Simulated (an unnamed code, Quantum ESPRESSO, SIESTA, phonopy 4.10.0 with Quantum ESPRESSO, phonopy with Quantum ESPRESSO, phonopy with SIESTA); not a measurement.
# Rb2Pt (P6/mmm): zone-centre modes from displaced atoms

Aim: the zone-centre modes of Rb2Pt (P6/mmm) from the forces on displaced atoms, in more than one program.

Calculated with Quantum ESPRESSO 7.5; DFT PBE, scalar-relativistic, plane waves, SSSP efficiency pseudopotentials (first level).

The structure was built from a prototype and need not be the compound's stable phase.

## 1. Starting point

It takes space group P6/mmm (No. 191, hexagonal). Conventional cell: a = 5.879 Å, b = 5.879 Å, c = 3.793 Å, α = 90.00°, β = 90.00°, γ = 120.00°. Nearest to Rb lie 5 Rb at 3.39 to 3.79 Å and 6 Pt at 3.89 Å. Nearest to Pt lie 2 Pt at 3.79 Å and 12 Rb at 3.89 Å. Farther neighbours are not listed.

## 2. A probe with smearing

A cheap run with smearing and empty bands tells whether the crystal has a gap, which sets the smearing width and the k meshes later on.

This step: DFT PBE, scalar-relativistic, plane waves, PAW; PAW set soft_1 (unnamed code).

input.yaml reads:

```yaml
crystal:
  lattice:
    - [5.87903, 0.0, 0.0]
    - [-2.93951, 5.09139, 0.0]
    - [0.0, 0.0, 3.7931]
  atoms:
    - { symbol: Rb, position: [0.3333333333, 0.6666666667, 0.5] }
    - { symbol: Rb, position: [0.6666666667, 0.3333333333, 0.5] }
    - { symbol: Pt, position: [0.0, 0.0, 0.0] }
kpoints:
  mp_grid: { grid: [6, 6, 6] }
hamiltonian:
  xc: pbe
  pseudopotentials: { kind: paw, paw: { folder: soft_1 } }
scf:
  occupations: { method: gaussian, width: 0.1 }
output:
  forces: true
  stress: true
  eigenvalues: true
```

On the command line:

```console
$ dft run input.yaml --threads 4 --pin off --max-ram 9216MiB --backend cpu --events-out ev --progress --plain --runs-dir out
```

Numbers of over 12 decimals in the logs are rounded to 6 here.

The log of the run:

```text
Engine: dft, aarch64-unknown-linux-gnu
Pseudopotentials: kind: paw
Pseudopotential: Rb, paw, valence charge 9, recommended cutoff 420 eV (normal), soft_1/Rb.paw
Pseudopotential: Pt, paw, valence charge 18, recommended cutoff 420 eV (normal), soft_1/Pt.paw
Functional definition: PBE
  parameter kappa = 0.804
  parameter beta = 0.066725
  exchange = pbe_x(kappa = kappa, mu = beta*pi^2/3)
  correlation = pbe_c(beta = beta)
Crystal: 3 atoms, lattice volume = 113.537 Å³
Basis set: ecut = 420 eV, 2221 PW (Γ), exchange–correlation on 80×80×54 points (8 copies of the dense FFT grid, shifted against one another)
Bands: 22, of which v1, the nominal top of the filled ones, is band 18 counted from 1 (17 counted from 0)
Symmetry: 24 space group operations
Space group: P6/mmm (ITA 191), of the structure as read, at distance tolerance 4.8e-5 Å
k-points: 28 of 216
Non-local potential: Rb, projectors of the file, l = 0: 3, l = 1: 2, l = 2: 2
[...]
E_ewald      = -2840.269228
  E_smearing   = -0.010141  (= −TS)
  E_closure    = -0.000000  (closes the sum)
  Σ components = -19058.494051   (vs F -19058.494051, Δ=0.00e0)
--- Forces (eV/Å), atoms counted from 1 ---
  atom   1  Rb    -0.00000000     0.00000000     0.00000000
  atom   2  Rb     0.00000000    -0.00000000     0.00000000
  atom   3  Pt    -0.00000000     0.00000000     0.00000000
  max |Σ_I F_I| component: 9.25e-18 eV/Å
--- Stress (GPa, compression-positive) ---
       -1.953366      -0.000000       0.000000
       -0.000000      -1.953366      -0.000000
        0.000000      -0.000000      -1.329812
  P = ⅓ Tr σ = -1.7455 GPa (-17.455 kbar)
--- Band table (eV; the first three rows and the last of 28) ---
  k-point 0: bands = [... 14 lower, 5.7273, 5.7273, 6.0871, 6.0871, 8.7240, 8.7240, 9.3361, 10.2423]
  k-point 1: bands = [... 14 lower, 5.6948, 5.6948, 5.9172, 5.9172, 9.0296, 9.0296, 9.8500, 10.8858]
  k-point 2: bands = [... 14 lower, 5.6176, 5.6413, 5.6413, 6.0249, 9.0866, 9.6291, 9.6291, 10.0749]
  k-point 27: bands = [... 14 lower, 5.5396, 5.8244, 5.8244, 7.0123, 8.2395, 8.3909, 8.3909, 10.8380]
[key lines of the parts left out:]
SCF converged after 10 iterations
Free energy (F): -19058.494051 eV
Fermi energy:    7.028753 eV
```

It took 1.3 s on 4 threads of Arm Neoverse V1, shared host; peak memory 0.4 GiB; 4.7 s of CPU time.

Numbers from this step:

```
pressure          : -1.746 GPa
volume per atom   : 37.85 Å³
gap on the k-mesh : 0 eV
```

No gap opens on this mesh, so smearing is kept; the start stands at -1.7 GPa.

## 3. Relaxing the cell, Quantum ESPRESSO PBE

A level has its own equilibrium cell, which is sought here; levels that aren't relaxed below take the first one's cell. Plane waves with SSSP efficiency potentials: the basis doesn't move with the atoms and converges with the cutoff.

This step: DFT PBE, scalar-relativistic, plane waves, SSSP efficiency pseudopotentials (Quantum ESPRESSO 7.5).

relax.py reads:

```python
import os
import numpy as np
from ase.io import read, write
from ase.calculators.espresso import Espresso, EspressoProfile
from ase.constraints import FixSymmetry
from ase.optimize import BFGS
from ase.filters import FrechetCellFilter

def calculator(label):
    return Espresso(profile=EspressoProfile(command='mpirun -n 4 pw.x -nk 4', pseudo_dir=os.path.abspath('pseudo')), directory=label,
                    pseudopotentials={'Rb': 'Rb.upf', 'Pt': 'Pt.upf'}, kpts=(9, 9, 12),
                    input_data=dict(ecutwfc=61.0, ecutrho=488.0, occupations='smearing', smearing='fd', degauss=0.00735, conv_thr=1e-10,
                                    mixing_beta=0.7, electron_maxstep=200, tprnfor=True, tstress=True, disk_io='none'))

atoms = read('POSCAR')
atoms.set_constraint(FixSymmetry(atoms, symprec=1e-3))
atoms.calc = calculator('relax')
opt = BFGS(FrechetCellFilter(atoms), trajectory='relax.traj')
if not opt.run(fmax=0.002, steps=80):
    raise RuntimeError('relaxation not converged')
print('cell', atoms.cell.cellpar().round(4), 'volume per atom', round(atoms.get_volume() / len(atoms), 4))
```

POSCAR reads:

```
Rb Pt
 1.0000000000000000
     5.8790300000000002    0.0000000000000000    0.0000000000000000
    -2.9395099999999998    5.0913899999999996    0.0000000000000000
     0.0000000000000000    0.0000000000000000    3.7930999999999999
 Rb  Pt 
   2   1
Direct
  0.3333333333000000  0.6666666667000001  0.5000000000000000
  0.6666666667000000  0.3333333333000000  0.5000000000000000
  0.0000000000000000  0.0000000000000000  0.0000000000000000
```

On the command line:

```console
$ python relax.py
```

The log of the run:

```text
[banners, grids, parts of the stress and lines that vanish by symmetry left out]
[clock times left out]
Step          Energy          fmax
BFGS:    0    -4197.032284        0.515316
BFGS:    1    -4197.040407        0.494684
BFGS:    2    -4197.116671        0.159957
BFGS:    3    -4197.123395        0.063568
[...]
BFGS:   10    -4197.124871        0.002796
BFGS:   11    -4197.124915        0.000090
cell [  5.6093   5.6093   3.6085  90.      90.     120.    ] volume per atom 32.7759
```

The steps of the relaxation:

| step | energy less that of the first step (eV) | volume (Å³) |
| --- | --- | --- |
| 1 | 0.0000 | 113.54 |
| 2 | -0.0081 | 112.84 |
| 3 | -0.0844 | 96.88 |
| 4 | -0.0911 | 100.24 |
| 5 | -0.0911 | 99.70 |
| 6 | -0.0911 | 99.60 |
| 7 | -0.0913 | 99.06 |
| 8 | -0.0915 | 98.49 |
| 9 | -0.0920 | 97.91 |
| 10 | -0.0924 | 97.94 |
| 11 | -0.0926 | 98.24 |
| 12 | -0.0926 | 98.33 |

| conventional cell, symmetrised | before | after | change |
| --- | --- | --- | --- |
| a (Å) | 5.879 | 5.609 | -4.6 % |
| b (Å) | 5.879 | 5.609 | -4.6 % |
| c (Å) | 3.793 | 3.608 | -4.9 % |
| volume (Å³/atom) | 37.85 | 32.78 | -13.4 % |

The relaxed structure:

```
Rb Pt
1.0
     5.60935    0.00000    0.00000
    -2.80467    4.85784    0.00000
     0.00000    0.00000    3.60845
Rb Pt
2 1
Direct
  0.33333 0.66667 0.50000
  0.66667 0.33333 0.50000
  0.00000 0.00000 0.00000
```

Numbers from this step:

```
volume per atom : 32.78 Å³
```

The cutoff is raised for this step, since the stress converges more slowly than the forces and a low one would shrink the cell.

## 4. Forces on displaced atoms, Quantum ESPRESSO PBE (own cell)

At the zone centre all cells move alike, so single atoms of the unit cell are moved, by 0.02 Å along the few directions that symmetry leaves unlike.

forces.py reads:

```python
import os
import numpy as np
from ase.io import read, write
from ase.calculators.espresso import Espresso, EspressoProfile
from glob import glob

def calculator(label):
    return Espresso(profile=EspressoProfile(command='mpirun -n 4 pw.x -nk 4', pseudo_dir=os.path.abspath('pseudo')), directory=label,
                    pseudopotentials={'Rb': 'Rb.upf', 'Pt': 'Pt.upf'}, kpts=(9, 9, 12),
                    input_data=dict(ecutwfc=45.0, ecutrho=360.0, occupations='smearing', smearing='fd', degauss=0.00735, conv_thr=1e-10,
                                    mixing_beta=0.7, electron_maxstep=200, tprnfor=True, tstress=False, disk_io='none'))

forces = []
for name in sorted(glob('POSCAR-*')):
    atoms = read(name, format='vasp')
    atoms.calc = calculator(name.replace('POSCAR', 'disp'))
    forces.append(atoms.get_forces())
    print(name, 'energy', round(atoms.get_potential_energy(), 6), 'eV  largest force', round(float(abs(forces[-1]).max()), 5), 'eV/A', flush=True)
np.save('forces.npy', np.array(forces))
```

POSCAR reads:

```
Rb Pt
 1.0000000000000000
     5.6093463032191648    0.0000000000000000    0.0000000000000000
    -2.8046731266095812    4.8578364116458808    0.0000000000000000
     0.0000000000000000    0.0000000000000000    3.6084539000000002
 Rb  Pt 
   2   1
Direct
  0.3333333333333334  0.6666666666666666  0.5000000000000000
  0.6666666666666667  0.3333333333333333  0.5000000000000000
  0.0000000000000000  0.0000000000000000  0.0000000000000000
```

displace.py reads:

```python
import phonopy
from phonopy.interface.calculator import read_crystal_structure, write_supercells_with_displacements

cell, info = read_crystal_structure('POSCAR', interface_mode='vasp')
ph = phonopy.Phonopy(cell, supercell_matrix=[1, 1, 1], primitive_matrix='P')
ph.generate_displacements(distance=0.02)
write_supercells_with_displacements('vasp', ph.supercell, ph.supercells_with_displacements)
ph.save('phonopy_disp.yaml')
print(len(ph.supercells_with_displacements), 'displaced supercells of', len(ph.supercell), 'atoms')
```

On the command line:

```console
$ python displace.py
$ python forces.py
```

The log of the run:

```text
POSCAR-001 energy -4197.113772 eV  largest force 0.04209 eV/A
POSCAR-002 energy -4197.113989 eV  largest force 0.01105 eV/A
```

The largest force components lie between 0.011 and 0.042 eV/Å. The forces are taken at 45 Ry, well under the cutoff of the relaxation, so they carry a larger basis error.

## 5. Force constants by phonopy, Quantum ESPRESSO PBE (own cell)

Forces over shifts give the constants, symmetry fills in the rest, and the drift of the forces is removed so that the acoustic modes vanish at Γ.

phonons.py reads:

```python
import numpy as np
import phonopy

ph = phonopy.load('phonopy_disp.yaml', produce_fc=False, is_nac=False)
f = np.load('forces.npy')
ph.forces = f - f.mean(axis=1, keepdims=True)
ph.produce_force_constants()
ph.symmetrize_force_constants()
ph.run_qpoints([[0, 0, 0]])
print('THz', np.round(ph.qpoints.frequencies[0], 3))
ph.set_irreps([0, 0, 0], degeneracy_tolerance=0.05)
ph.show_irreps()
```

On the command line:

```console
$ python phonons.py
```

The log of the run:

```text
THz [-1.232 -0.    -0.     0.     1.327  1.327  1.336  3.657  3.657]

-------------------------------
  Irreducible representations
-------------------------------
q-point: [0. 0. 0.]
Point group: 6/mmm
Point group at q-point: 6/mmm

Original rotation matrices:

     1         2         3         4         5         6
 --------  --------  --------  --------  --------  --------
  1  0  0  -1  0  0   1 -1  0  -1  1  0   0 -1  0   0  1  0
  0  1  0   0 -1  0   1  0  0  -1  0  0   1 -1  0  -1  1  0
  0  0  1   0  0 -1   0  0  1   0  0 -1   0  0  1   0  0 -1

     7         8         9        10        11        12
 --------  --------  --------  --------  --------  --------
 -1  0  0   1  0  0  -1  1  0   1 -1  0   0  1  0   0 -1  0
  0 -1  0   0  1  0  -1  0  0   1  0  0  -1  1  0   1 -1  0
  0  0  1   0  0 -1   0  0  1   0  0 -1   0  0  1   0  0 -1

    13        14        15        16        17        18
 --------  --------  --------  --------  --------  --------
  0 -1  0   0  1  0  -1  0  0   1  0  0  -1  1  0   1 -1  0
 -1  0  0   1  0  0  -1  1  0   1 -1  0   0  1  0   0 -1  0
  0  0 -1   0  0  1   0  0 -1   0  0  1   0  0 -1   0  0  1

    19        20        21        22        23        24
 --------  --------  --------  --------  --------  --------
  0  1  0   0 -1  0   1  0  0  -1  0  0   1 -1  0  -1  1  0
  1  0  0  -1  0  0   1 -1  0  -1  1  0   0 -1  0   0  1  0
  0  0 -1   0  0  1   0  0 -1   0  0  1   0  0 -1   0  0  1

Transformation matrix:

 1.000  0.000  0.000
 0.000  1.000  0.000
 0.000  0.000  1.000

Rotation matrices after transformation matrix:

     E         i        C6        S3        C3        S6
 --------  --------  --------  --------  --------  --------
  1  0  0  -1  0  0   1 -1  0  -1  1  0   0 -1  0   0  1  0
  0  1  0   0 -1  0   1  0  0  -1  0  0   1 -1  0  -1  1  0
  0  0  1   0  0 -1   0  0  1   0  0 -1   0  0  1   0  0 -1

    C2        sgh       C3        S6        C6        S3
 --------  --------  --------  --------  --------  --------
 -1  0  0   1  0  0  -1  1  0   1 -1  0   0  1  0   0 -1  0
  0 -1  0   0  1  0  -1  0  0   1  0  0  -1  1  0   1 -1  0
  0  0  1   0  0 -1   0  0  1   0  0 -1   0  0  1   0  0 -1

   C2''       sgv       C2'       sgd      C2''       sgv
 --------  --------  --------  --------  --------  --------
  0 -1  0   0  1  0  -1  0  0   1  0  0  -1  1  0   1 -1  0
 -1  0  0   1  0  0  -1  1  0   1 -1  0   0  1  0   0 -1  0
  0  0 -1   0  0  1   0  0 -1   0  0  1   0  0 -1   0  0  1

    C2'       sgd      C2''       sgv       C2'       sgd
 --------  --------  --------  --------  --------  --------
  0  1  0   0 -1  0   1  0  0  -1  0  0   1 -1  0  -1  1  0
  1  0  0  -1  0  0   1 -1  0  -1  1  0   0 -1  0   0  1  0
  0  0 -1   0  0  1   0  0 -1   0  0  1   0  0 -1   0  0  1

Character table:

  1 (  -1.232): B1g
    ( 1,   0.0) ( 1,   0.0) ( 1, 180.0) ( 1, 180.0) ( 1,   0.0) ( 1,   0.0)
    ( 1, 180.0) ( 1, 180.0) ( 1,   0.0) ( 1,   0.0) ( 1, 180.0) ( 1, 180.0)
    ( 1, 180.0) ( 1, 180.0) ( 1,   0.0) ( 1,   0.0) ( 1, 180.0) ( 1, 180.0)
    ( 1,   0.0) ( 1,   0.0) ( 1, 180.0) ( 1, 180.0) ( 1,   0.0) ( 1,   0.0)

  2 (  -0.000): Not found. Try adjusting tolerance value in IRREPS.
    ( 3,   0.0) ( 3, 180.0) ( 2,   0.0) ( 2, 180.0) ( 0,   0.0) ( 0,   0.0)
    ( 1, 180.0) ( 1,   0.0) ( 0,   0.0) ( 0,   0.0) ( 2,   0.0) ( 2, 180.0)
    ( 1, 180.0) ( 1,   0.0) ( 1, 180.0) ( 1,   0.0) ( 1, 180.0) ( 1,   0.0)
    ( 1, 180.0) ( 1,   0.0) ( 1, 180.0) ( 1,   0.0) ( 1, 180.0) ( 1,   0.0)

  5 (   1.327): Not found. Try adjusting tolerance value in IRREPS.
    ( 3,   0.0) ( 3, 180.0) ( 2,   0.0) ( 2, 180.0) ( 0,   0.0) ( 0,   0.0)
    ( 1, 180.0) ( 1,   0.0) ( 0,   0.0) ( 0,   0.0) ( 2,   0.0) ( 2, 180.0)
    ( 1, 180.0) ( 1,   0.0) ( 1, 180.0) ( 1,   0.0) ( 1, 180.0) ( 1,   0.0)
    ( 1, 180.0) ( 1,   0.0) ( 1, 180.0) ( 1,   0.0) ( 1, 180.0) ( 1,   0.0)

  8 (   3.657): E2g
    ( 2,   0.0) ( 2,   0.0) ( 1, 180.0) ( 1, 180.0) ( 1, 180.0) ( 1, 180.0)
    ( 2,   0.0) ( 2,   0.0) ( 1, 180.0) ( 1, 180.0) ( 1, 180.0) ( 1, 180.0)
    ( 0,   0.0) ( 0,   0.0) ( 0,   0.0) ( 0,   0.0) ( 0,   0.0) ( 0,   0.0)
    ( 0,   0.0) ( 0,   0.0) ( 0,   0.0) ( 0,   0.0) ( 0,   0.0) ( 0,   0.0)
```

Numbers from this step:

```yaml
highest_optical_zone_centre_mode_no_lo_to_term: 122.0 cm⁻¹
lowest_optical_zone_centre_mode: -41.08 cm⁻¹
```

No LO-TO term; unit eigenvectors of the mass-weighted matrix. Modes at Γ, with each element's share of the kinetic energy (negative means imaginary):

| mode | frequency (cm⁻¹) | Rb % | Pt % |
| --- | --- | --- | --- |
| 1 | -41.1 | 100 | 0 |
| 2 | 0.0 | 47 | 53 |
| 3 | 0.0 | 47 | 53 |
| 4 | 0.0 | 47 | 53 |
| 5 | 44.3 | 53 | 47 |
| 6 | 44.3 | 53 | 47 |
| 7 | 44.6 | 53 | 47 |
| 8 | 122.0 | 100 | 0 |
| 9 | 122.0 | 100 | 0 |

Displacements in mode 1 (-41.1 cm⁻¹), the largest set to 1:
```
Rb1  0.00  0.00  1.00
Rb2  0.00  0.00 -1.00
Pt3  0.00  0.00  0.00
```

Displacements in mode 8 (122.0 cm⁻¹), the largest set to 1:
```
Rb1 -1.00  0.00  0.00
Rb2  1.00  0.00  0.00
Pt3  0.00  0.00  0.00
```

The lowest optical mode at Γ is imaginary, 41i cm⁻¹.

## 6. Displaced cells, SIESTA PBE DZP

Strictly confined atomic orbitals (DZP) keep the basis small; forces then carry an error of the basis and a ripple from the real-space grid.

This step: DFT PBE, numerical atomic orbitals (DZP), PseudoDojo norm-conserving pseudopotentials converted to PSML (SIESTA 5.4.2).

forces.py reads:

```python
import os
import numpy as np
from ase.io import read, write
from ase.units import Rydberg
from ase.calculators.siesta import Siesta
from ase.calculators.siesta.parameters import Species
from glob import glob

def calculator(label):
    return Siesta(label='siesta', directory=label, command='mpirun -n 4 siesta < PREFIX.fdf > PREFIX.out', xc='PBE', basis_set='DZP',
                  energy_shift=0.005 * Rydberg, mesh_cutoff=800 * Rydberg, spin='non-polarized', pseudo_path=os.path.abspath('pseudo'), symlink_pseudos=True,
                  species=[Species(symbol=e, basis_set='DZP', pseudopotential=e + '.psml') for e in ['Rb', 'Pt']],
                  fdf_arguments={'kgrid.MonkhorstPack': ['9 0 0 0.0', '0 9 0 0.0', '0 0 12 0.0'], 'SCF.DM.Tolerance': 1e-6, 'MaxSCFIterations': 200, 'SCF.MustConverge': True,
                                 'ElectronicTemperature': '0.1 eV', 'SCF.Mixer.Weight': 0.2, 'SCF.Mixer.History': 8, 'Diag.ParallelOverK': True,
                                 'Grid.CellSampling': ['0.5 0.5 0.0', '0.5 0.0 0.5', '0.0 0.5 0.5']})

forces = []
for name in sorted(glob('POSCAR-*')):
    atoms = read(name, format='vasp')
    atoms.calc = calculator(name.replace('POSCAR', 'disp'))
    forces.append(atoms.get_forces())
    print(name, 'energy', round(atoms.get_potential_energy(), 6), 'eV  largest force', round(float(abs(forces[-1]).max()), 5), 'eV/A', flush=True)
np.save('forces.npy', np.array(forces))
```

POSCAR is that of step 4.

displace.py is that of step 4.

On the command line:

```console
$ python displace.py
$ python forces.py
```

The log of the run:

```text
POSCAR-001 energy -5023.569627 eV  largest force 0.05935 eV/A
POSCAR-002 energy -5023.569825 eV  largest force 0.02821 eV/A
```

Worked out from the results:

```yaml
net_force_left_over_by_displaced_cell: 4.00e-5, 2.50e-4 eV/Å
```

The largest force components lie between 0.028 and 0.059 eV/Å.

(Part 1 of 2 ends here.)

[Host names and launcher messages were left out of these logs when they were recorded.]

[Logs are printed without paths, hosts, clocks, repeated set-up lines and the standing remarks that a program may print on its own settings, such as how far it seeks lower states.]

[Hosts, paths, dates, database ids (printed as entryN), source tags and the programs' standing remarks are cut or masked in the printed files.]
